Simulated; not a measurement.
**Stack of 1T-CaBr2 under honeycomb CdS, unshifted in a perpendicular field**

Wanted: the out-of-plane response of the stack of 1T-CaBr2 under honeycomb CdS, unshifted. A positive field points along +c.

Calculated with an electronic-structure code; plane-wave DFT, PBE-D3(BJ), built-in PAW, in the first sound run; inputs show where later runs differ.

## (1) The structure

The cell holds 5 atoms: 2 Br, 1 Ca, 1 S and 1 Cd. Its edges and angles: a = 4.260 Å, b = 4.260 Å, c = 43.224 Å, α = 90.0°, β = 90.0°, γ = 120.0°. Regions: layer 1: 1T-CaBr2, 3 atoms (2 Br and 1 Ca); layer 2: honeycomb CdS, 2 atoms (1 S and 1 Cd). Vacuum lies along c.

## (2) Relaxing the slab

The starting cell is a guess, so the in-plane lattice and the atoms are relaxed first, with the slab cut off from its images along the normal.

File input.yaml:

```yaml
crystal:
  lattice:
    - [4.26, 0.0, 0.0]
    - [-2.13, 3.6892682201, 0.0]
    - [0.0, 0.0, 43.2239250411]
  atoms:
    - { symbol: Br, position: [0.6666666667, 0.3333333333, 0.4291604703] }
    - { symbol: Ca, position: [0.0, 0.0, 0.4641402302] }
    - { symbol: Br, position: [0.3333333333, 0.6666666667, 0.4991199902] }
    - { symbol: S, position: [0.6666666667, 0.3333333333, 0.5708395297] }
    - { symbol: Cd, position: [0.3333333333, 0.6666666667, 0.5708395297] }
  periodic: [true, true, false]
kpoints:
  mp_grid: { grid: [12, 12, 1] }
hamiltonian:
  xc: pbe
  dispersion: d3bj
scf:
  occupations: { method: fermi_dirac, width: 0.05 }
  convergence: { dr2_threshold: 1.0e-09 }
relax:
  f_tol: 0.004
  max_steps: 90
  cell: {}
output:
  write_potential: true
  write_density: true
  volumetric_format: npy
```

Command:

```
$ dft run input.yaml --threads 4 --pin off --max-ram 6144MiB --backend cpu --events-out ev --progress --plain --runs-dir out
```

Numbers of over 12 decimals in the logs are rounded to 6 here.

Log:

```text
Warning: relax.cell: scf.convergence.dr2_threshold = 1e-9 eV is looser than the 1.92321777063e-10 eV advised for a relaxation that steers and ends on the stress (1e-10 eV for each atom of the cell: 5, times the square of relax.cell.stress_2d_tol = 0.05 N/m over 16.1 Å (the atoms' height at the walk's start and 5 Å past either face), 3.101e-2 GPa, over a crystal's default 0.05). What an SCF threshold leaves in a stress goes as its square root, and in the free energy as the threshold itself, and one threshold admits the most on a small cell: [figures from the program's tests cut] Set scf.convergence.dr2_threshold to 1.92321777063e-10 eV or tighter. [rest of the remark cut]
Engine: dft, aarch64-unknown-linux-gnu
Pseudopotentials: kind: paw
Pseudopotential: Br, paw, valence charge 7, recommended cutoff 420 eV (normal), Br.paw
Pseudopotential: Ca, paw, valence charge 10, recommended cutoff 420 eV (normal), Ca.paw
Pseudopotential: S, paw, valence charge 6, recommended cutoff 420 eV (normal), S.paw
Pseudopotential: Cd, paw, valence charge 20, recommended cutoff 420 eV (normal), Cd.paw
Functional definition: PBE
  parameter kappa = 0.804
  parameter beta = 0.066725
  exchange = pbe_x(kappa = kappa, mu = beta*pi^2/3)
  correlation = pbe_c(beta = beta)
Crystal: 5 atoms, lattice volume = 679.319 Å³
Basis set: ecut = 420 eV, 13267 PW (Γ), exchange–correlation on 60×60×600 points (8 copies of the dense FFT grid, shifted against one another)
Bands: 30, of which v1, the nominal top of the filled ones, is band 25 counted from 1 (24 counted from 0)
Symmetry: 6 space group operations
Space group: P3m1 (ITA 156), of the structure as read, at distance tolerance 8.8e-5 Å
k-points: 19 of 144 (time reversal used)
Non-local potential: Br, projectors of the file, l = 0: 2, l = 1: 2, l = 2: 2
Non-local potential: Ca, projectors of the file, l = 0: 3, l = 1: 2, l = 2: 2
Non-local potential: S, projectors of the file, l = 0: 2, l = 1: 2, l = 2: 2
Non-local potential: Cd, projectors of the file, l = 0: 3, l = 1: 2, l = 2: 2, l = 3: 1
PAW form: soft (Blöchl's): semilocal exchange-correlation on the pseudo side does not see the compensation charge
PAW one-centre angular grid: Br, 110 points (default); XC on 64 Gauss nodes
PAW one-centre angular grid: Ca, 110 points (default); XC on 64 Gauss nodes
PAW one-centre angular grid: S, 110 points (default); XC on 64 Gauss nodes
PAW one-centre angular grid: Cd, 590 points (default); XC on 64 Gauss nodes
Initial density: superposition of atomic densities (neutral atoms: chi_scale 0, normalization atom), corrected by the library's trained network
Initial wavefunctions: pseudopotential atomic-orbital guess
Functional: x = pbe(κ = 0.804, μ = 0.219515), c = pbe(β = 0.066725)
SCF iter   1: F=—  HF=-16547.691590 eV  |F-HF|=—  |Δ(HF+E_count)|=         —  Δρ=6.48e-4  dr2=1.40e-2  ethr=1.77e-3  ⟨swp⟩=22.7  Hψ=5710  notcnv=0
preconditioner: auto → Resta (q_TF=auto, 1.766 Å⁻¹)  ε∞=1.7  [insulator: Δε(μ)=1.785 eV  Ē_g=9.891 eV  σ=0.050 eV  W_gap=1.00  n_scr=66 (ndim 8)  ℏωp=8.3 eV  f_vac=0.766  D(μ)=0.00/eV (n_scr^D=0)  ε∞_Penn≈1.7  vacuum switching on, ρ_ref=7.1e-3 e/Å³]
SCF iter   2: F=—  HF=-16547.693521 eV  |F-HF|=—  |Δ(HF+E_count)|=   1.93e-3  Δρ=3.83e-4  dr2=1.61e-3  ethr=2.79e-5  ⟨swp⟩=3.2  Hψ=1587  notcnv=0  defer=17
SCF iter   3: F=—  HF=-16547.693415 eV  |F-HF|=—  |Δ(HF+E_count)|=   1.06e-4  Δρ=1.64e-4  dr2=2.57e-4  ethr=3.21e-6  ⟨swp⟩=2.7  Hψ=962  notcnv=0  defer=17
SCF iter   4: F=—  HF=-16547.693607 eV  |F-HF|=—  |Δ(HF+E_count)|=   1.92e-4  Δρ=5.38e-5  dr2=3.07e-5  ethr=5.14e-7  ⟨swp⟩=2.9  Hψ=1041  notcnv=0  defer=17
SCF iter   5: F=—  HF=-16547.693611 eV  |F-HF|=—  |Δ(HF+E_count)|=   3.92e-6  Δρ=1.48e-5  dr2=2.65e-6  ethr=6.14e-8  ⟨swp⟩=3.6  Hψ=1175  notcnv=0  defer=17
SCF iter   6: F=—  HF=-16547.693248 eV  |F-HF|=—  |Δ(HF+E_count)|=   3.63e-4  Δρ=5.71e-6  dr2=7.22e-7  ethr=5.29e-9  ⟨swp⟩=2.7  Hψ=1050  notcnv=0  defer=17
SCF iter   7: F=—  HF=-16547.693248 eV  |F-HF|=—  |Δ(HF+E_count)|=   8.79e-8  Δρ=1.80e-6  dr2=1.84e-8  ethr=1.44e-9  ⟨swp⟩=2.8  Hψ=940  notcnv=0  defer=17
SCF iter   8: F=—  HF=-16547.693248 eV  |F-HF|=—  |Δ(HF+E_count)|=   3.64e-8  Δρ=5.79e-7  dr2=2.78e-9  ethr=3.67e-11  ⟨swp⟩=3.3  Hψ=1313  notcnv=0  defer=17
SCF iter   9: F=-16547.693248 eV  HF=-16547.693248 eV  |F-HF|=2.73e-10  |Δ(HF+E_count)|=   3.32e-9  Δρ=1.88e-7  dr2=2.07e-10  ethr=2.00e-12  ⟨swp⟩=11.3  Hψ=4310  notcnv=0
SCF 1 converged in 9 iterations: F = -16547.693248 eV  dr2 = 2.07e-10
  greatest PAW one-centre occupation: 1.000 electrons in one spin orbital (limit 2), on the Cd atom at site 4 (counted from 0), in its partial waves of l = 0
relax step   1: F+E_penalty+E_count = -16547.69324782 eV  Δ(F+E_penalty+E_count) = +0.000e0 eV  max|allowed force component| = 1.769e-1 eV/Å  Δτ_max = 0.0000 Å  P = -0.130 N/m  Ω = 679.319 Å³  fix = [c, alpha, beta]  reactions: c -0.000 N/m  (9 SCF iters, accepted)
Crystal: 5 atoms, lattice volume = 675.180 Å³
Basis set: ecut = 420 eV, 13159 PW (Γ), exchange–correlation on 60×60×600 points (8 copies of the dense FFT grid, shifted against one another)
Initial density: handed on by an earlier stage of this run
Initial wavefunctions: those handed on with the density
iter 1 solved again at ethr=8.87e-5 eV; its pass at ethr=3.10e-3 eV (dr2=4.43e-2 eV) is discarded
SCF iter   1: F=—  HF=-16547.726336 eV  |F-HF|=—  |Δ(HF+E_count)|=         —  Δρ=2.27e-3  dr2=3.73e-2  ethr=8.87e-5  ⟨swp⟩=2.3  Hψ=4404  notcnv=0
preconditioner: auto → Resta (q_TF=auto, 1.768 Å⁻¹)  ε∞=1.7  [insulator: Δε(μ)=1.727 eV  Ē_g=9.816 eV  σ=0.050 eV  W_gap=1.00  n_scr=66 (ndim 8)  ℏωp=8.3 eV  f_vac=0.758  D(μ)=0.00/eV (n_scr^D=0)  ε∞_Penn≈1.7  vacuum switching on, ρ_ref=7.0e-3 e/Å³]
SCF iter   2: F=—  HF=-16547.723599 eV  |F-HF|=—  |Δ(HF+E_count)|=   2.74e-3  Δρ=1.12e-3  dr2=5.58e-3  ethr=7.46e-5  ⟨swp⟩=2.8  Hψ=990  notcnv=0
SCF iter   3: F=—  HF=-16547.724443 eV  |F-HF|=—  |Δ(HF+E_count)|=   8.43e-4  Δρ=4.83e-4  dr2=1.40e-3  ethr=1.12e-5  ⟨swp⟩=2.4  Hψ=868  notcnv=0
SCF iter   4: F=—  HF=-16547.724785 eV  |F-HF|=—  |Δ(HF+E_count)|=   3.42e-4  Δρ=6.13e-5  dr2=4.00e-5  ethr=2.79e-6  ⟨swp⟩=2.7  Hψ=918  notcnv=0
SCF iter   5: F=—  HF=-16547.724751 eV  |F-HF|=—  |Δ(HF+E_count)|=   3.36e-5  Δρ=2.74e-5  dr2=6.08e-6  ethr=8.00e-8  ⟨swp⟩=3.2  Hψ=1120  notcnv=0
SCF iter   6: F=—  HF=-16547.724752 eV  |F-HF|=—  |Δ(HF+E_count)|=   6.48e-7  Δρ=8.57e-6  dr2=9.34e-7  ethr=1.22e-8  ⟨swp⟩=2.8  Hψ=975  notcnv=0
SCF iter   7: F=—  HF=-16547.724394 eV  |F-HF|=—  |Δ(HF+E_count)|=   3.57e-4  Δρ=2.56e-6  dr2=5.85e-8  ethr=1.87e-9  ⟨swp⟩=2.8  Hψ=1047  notcnv=0
[...]
SCF iter   2: F=—  HF=-16547.729547 eV  |F-HF|=—  |Δ(HF+E_count)|=   3.93e-4  Δρ=2.90e-4  dr2=3.69e-4  ethr=5.06e-6  ⟨swp⟩=2.5  Hψ=819  notcnv=0
SCF iter   3: F=—  HF=-16547.729580 eV  |F-HF|=—  |Δ(HF+E_count)|=   3.32e-5  Δρ=1.22e-4  dr2=8.07e-5  ethr=7.37e-7  ⟨swp⟩=3.0  Hψ=999  notcnv=0
SCF iter   4: F=—  HF=-16547.729562 eV  |F-HF|=—  |Δ(HF+E_count)|=   1.75e-5  Δρ=1.73e-5  dr2=4.51e-6  ethr=1.61e-7  ⟨swp⟩=2.4  Hψ=889  notcnv=0
SCF iter   5: F=—  HF=-16547.729207 eV  |F-HF|=—  |Δ(HF+E_count)|=   3.55e-4  Δρ=7.17e-6  dr2=5.50e-7  ethr=9.02e-9  ⟨swp⟩=3.1  Hψ=1069  notcnv=0
SCF iter   6: F=—  HF=-16547.729207 eV  |F-HF|=—  |Δ(HF+E_count)|=   1.44e-7  Δρ=2.77e-6  dr2=4.18e-8  ethr=1.10e-9  ⟨swp⟩=2.6  Hψ=1007  notcnv=0
SCF iter   7: F=—  HF=-16547.729207 eV  |F-HF|=—  |Δ(HF+E_count)|=   3.82e-8  Δρ=9.40e-7  dr2=6.19e-9  ethr=8.36e-11  ⟨swp⟩=2.8  Hψ=1172  notcnv=0
SCF iter   8: F=-16547.729207 eV  HF=-16547.729207 eV  |F-HF|=3.49e-10  |Δ(HF+E_count)|=   1.56e-9  Δρ=2.39e-7  dr2=4.13e-10  ethr=2.00e-12  ⟨swp⟩=11.4  Hψ=4416  notcnv=0
SCF 3 converged in 8 iterations: F = -16547.729207 eV  dr2 = 4.13e-10
relax step   3: F+E_penalty+E_count = -16547.72920733 eV  Δ(F+E_penalty+E_count) = -4.813e-3 eV  max|allowed force component| = 1.815e-2 eV/Å  Δτ_max = 0.0395 Å  P = -0.168 N/m  Ω = 672.829 Å³  energy of the carried Pulay correction = +1.619e-4 eV  fix = [c, alpha, beta]  reactions: c -0.000 N/m  (8 SCF iters, accepted)
[...]
relax step   4: F+E_penalty+E_count = -16547.72995574 eV  Δ(F+E_penalty+E_count) = -7.484e-4 eV  max|allowed force component| = 7.419e-3 eV/Å  Δτ_max = 0.0224 Å  P = +0.015 N/m  Ω = 669.999 Å³  energy of the carried Pulay correction = +2.330e-4 eV  fix = [c, alpha, beta]  reactions: c +0.000 N/m  (8 SCF iters, accepted)
[...]
relax step   5: F+E_penalty+E_count = -16547.72997698 eV  Δ(F+E_penalty+E_count) = -2.124e-5 eV  max|allowed force component| = 5.096e-3 eV/Å  Δτ_max = 0.0037 Å  P = +0.009 N/m  Ω = 670.076 Å³  energy of the carried Pulay correction = +2.311e-4 eV  fix = [c, alpha, beta]  reactions: c +0.000 N/m  (6 SCF iters, accepted)
[...]
relax step   6: F+E_penalty+E_count = -16547.73000600 eV  Δ(F+E_penalty+E_count) = -2.902e-5 eV  max|allowed force component| = 1.031e-3 eV/Å  Δτ_max = 0.0057 Å  P = +0.002 N/m  Ω = 670.177 Å³  energy of the carried Pulay correction = +2.285e-4 eV  fix = [c, alpha, beta]  reactions: c +0.000 N/m  (6 SCF iters, accepted)
Initial wavefunctions: pseudopotential atomic-orbital guess (no wavefunctions were taken with the density)
iter 1 solved again at ethr=6.77e-7 eV; its pass at ethr=3.10e-3 eV (dr2=3.39e-4 eV) is discarded
SCF iter   1: F=—  HF=-16547.730140 eV  |F-HF|=—  |Δ(HF+E_count)|=         —  Δρ=9.44e-6  dr2=1.01e-7  ethr=6.77e-7  ⟨swp⟩=5.6  Hψ=7921  notcnv=0
eigensolver tolerance schedule: the retry pair's looser diagonalisation over-reported the residual by 3356.82 of it (diagonalisation noise at 2.75 of the residual, at the tolerance the schedule requests for it); recorded, not acted on — ethr = c·dr2/N_el stays at c = 1.0e-1
preconditioner: auto → Resta (q_TF=auto, 1.770 Å⁻¹)  ε∞=1.7  [insulator: Δε(μ)=1.741 eV  Ē_g=9.868 eV  σ=0.050 eV  W_gap=1.00  n_scr=66 (ndim 8)  ℏωp=8.4 eV  f_vac=0.757  D(μ)=0.00/eV (n_scr^D=0)  ε∞_Penn≈1.7  vacuum switching on, ρ_ref=7.1e-3 e/Å³]
SCF iter   2: F=—  HF=-16547.729767 eV  |F-HF|=—  |Δ(HF+E_count)|=   3.73e-4  Δρ=4.25e-6  dr2=2.50e-8  ethr=2.02e-10  ⟨swp⟩=5.0  Hψ=2026  notcnv=0
SCF iter   3: F=—  HF=-16547.729767 eV  |F-HF|=—  |Δ(HF+E_count)|=   2.67e-8  Δρ=1.33e-6  dr2=2.77e-9  ethr=5.01e-11  ⟨swp⟩=2.2  Hψ=975  notcnv=0
SCF iter   4: F=-16547.729767 eV  HF=-16547.729767 eV  |F-HF|=2.98e-10  |Δ(HF+E_count)|=   2.22e-9  Δρ=2.22e-7  dr2=1.37e-10  ethr=2.00e-12  ⟨swp⟩=18.1  Hψ=5161  notcnv=0
SCF 7 converged in 4 iterations: F = -16547.729767 eV  dr2 = 1.37e-10
relax step   7: F+E_penalty+E_count = -16547.72976718 eV  Δ(F+E_penalty+E_count) = +2.388e-4 eV  max|allowed force component| = 1.035e-3 eV/Å  Δτ_max = 0.0000 Å  P = +0.002 N/m  Ω = 670.177 Å³  fix = [c, alpha, beta]  reactions: c +0.000 N/m  stress off target by 2.38e-3 N/m on what of the cell is left free  SCF on the basis re-selected at this cell (its energy is not comparable with the rows above)  (4 SCF iters)
basis re-selected at this cell: Δ(F+E_penalty+E_count) = +2.388e-4 eV, ΔP = +0.001 N/m vs the last step (what re-selecting the basis moved, of the pressure what is left beyond the Pulay correction that the steps carried, after the strain that the cell walked since its last selection, with what the two solves' SCF thresholds leave and, on support functions, any second-order correction that the steps lacked; it is no m [...]
WARN: The output density's exchange-correlation potential varies sharply where the density is thin. Do not read a vacuum level from v_tot or v_xc, or from such a field of the output density. On a cell that repeats whose density bears no net charge and no dipole along the vacuum's axis use v_es (v_loc + v_h of the components); under efield.dipole_correction with no amplitude use v_es + v_field, which holds any externa [...]
SCF converged after 4 iterations
Free energy (F): -16547.729767 eV
Harris-Foulkes:  -16547.729767 eV  (|F-HF|=2.98e-10)
Internal energy: -16547.729767 eV  (E = F + TS)
E sigma→0 (E₀):  -16547.729767 eV
Fermi energy:    -4.651414 eV
--- Per-component energies (eV) ---
  E_band       = -1270.355921
  E_kinetic    = 1156.830257
  E_local      = -119379.485644  (includes V_loc(G=0)·N_el)
  E_nonlocal   = 265.976349
  E_hartree    = 59003.590683
  E_xc         = -940.791189
  E_vxc        = -688.118137  (∫ρ·V_xc dr)
  E_paw        = -10035.181132  (= ΣΔE_a)
  E_vpaw       = -632.740402  (= ΣTr[D̂ρ^β])
  E_aug_tail   = 0.000009  (compensation charges beyond the density's cutoff)
  E_ewald      = 53382.324997
  E_disp       = -0.994097  (pairwise vdW)
  E_smearing   = -0.000000  (= −TS)
  E_closure    = -0.000000  (closes the sum)
  Σ components = -16547.729767   (vs F -16547.729767, Δ=0.00e0)
--- Forces (eV/Å), atoms counted from 1 ---
  atom   1  Br    -0.00000000    -0.00000000    -0.00011814
  atom   2  Ca     0.00000000     0.00000000     0.00031582
  atom   3  Br     0.00000000     0.00000000    -0.00046370
  atom   4  S     -0.00000000    -0.00000000    -0.00076959
  atom   5  Cd     0.00000000     0.00000000     0.00103465
  max |Σ_I F_I| component: 9.56e-7 eV/Å
--- 2D stress c σ (N/m, compression-positive) ---
        0.002382       0.000000       0.000000
        0.000000       0.002382       0.000000
        0.000000       0.000000       0.000000
  P = ½ c Tr σ = 0.0024 N/m
--- Band table (eV; the first three rows and the last of 19) ---
  k-point 0: bands = [... 21 lower, -7.8633, -6.6281, -5.5533, -5.5533, -3.8121, -2.3562, -2.1006, -2.1006, ... 1 higher]
  k-point 1: bands = [... 21 lower, -7.9009, -6.5846, -5.9932, -5.6607, -3.4030, -2.2415, -2.1010, -2.0266, ... 1 higher]
  k-point 2: bands = [... 21 lower, -8.0006, -6.8207, -6.4364, -5.9373, -2.7242, -2.3571, -1.8279, -1.7270, ... 1 higher]
  k-point 18: bands = [... 21 lower, -8.3657, -8.2509, -8.0155, -5.6930, -1.8105, -1.7356, -1.6426, -0.7459, ... 1 higher]
  the weakly bound empty levels are not read free of the cell's end (no_gap_told)
--- Relaxed structure (6 steps of the walk, 6 accepted, 1 SCFs on fresh bases) ---
  F+E_penalty+E_count = -16547.72976718 eV   max|allowed force component| = 1.035e-3 eV/Å   (the final SCF, on the basis selected at the relaxed cell)
  cell:  # Å, volume = 670.1767 Å³
    - [4.231236, -2.1289648828735853e-18, 0]
    - [-2.115618, 3.664358, 0]
    - [0, 0, 43.2239250411]
  atoms:
    - { symbol: Br, position: [0.666667, 0.333333, 0.424772] }
    - { symbol: Ca, position: [-2.2723633798926165e-18, 0, 0.461114] }
    - { symbol: Br, position: [0.333333, 0.666667, 0.497051] }
    - { symbol: S, position: [0.666667, 0.333333, 0.575847] }
    - { symbol: Cd, position: [0.333333, 0.666667, 0.575316] }
```

It took 71 s on 4 threads of Arm Neoverse V1, shared host; peak memory 1.1 GiB.

Step by step:

```tsv
step	energy less that of the first step (eV)	largest force component (eV/Å)	volume (Å³)
1	0.0000	0.1769	679.32
2	-0.0311	0.1148	675.18
3	-0.0360	0.0182	672.83
4	-0.0367	0.0074	670.00
5	-0.0367	0.0051	670.08
6	-0.0368	0.0010	670.18
7*	-0.0365	0.0010	670.18
```

Relaxation steps marked * repeat the geometry before them on a plane-wave basis chosen anew for their cell, so energy and pressure can jump there.

Forces are held to the 6 operations that the run works with; a distortion that breaks them can't arise in this run.

```tsv
cell as run	before	after	change
a (Å)	4.260	4.231	-0.7 %
b (Å)	4.260	4.231	-0.7 %
```

The atoms that moved most (Å, along periodic axes as changes of fractional coordinates times the final cell, across vacuum about the mean position):

```tsv
atom	dx	dy	dz	length
S4	0.000	0.000	0.216	0.216
Cd5	0.000	0.000	0.194	0.194
Br1	0.000	0.000	-0.190	0.190
Ca2	0.000	0.000	-0.131	0.131
Br3	0.000	0.000	-0.089	0.089
```

Final coordinates:

```xyz
5
Lattice="4.2312 0.0000 0.0000 -2.1156 3.6644 0.0000 0.0000 0.0000 43.2239" Properties=species:S:1:pos:R:3
Br    2.1156    1.2215   18.3603
Ca    0.0000    0.0000   19.9312
Br    0.0000    2.4429   21.4845
S     2.1156    1.2215   24.8903
Cd    0.0000    2.4429   24.8674
```

The lattice constant a goes from 4.260 to 4.231 Å.

[end of part 1 of 4]

[Logs are printed without paths, hosts, clocks, repeated set-up lines and the standing remarks that a program may print on its own settings, such as how far it seeks lower states.]

[Hosts, paths, dates, database ids (printed as entryN), source tags and the programs' standing remarks are cut or masked in the printed files.]

[Maps of the electrostatic potential energy from the program leave out the sawtooth potential of an applied field or a dipole correction, so their vacuum need not be flat; planar profiles and work functions include it.]
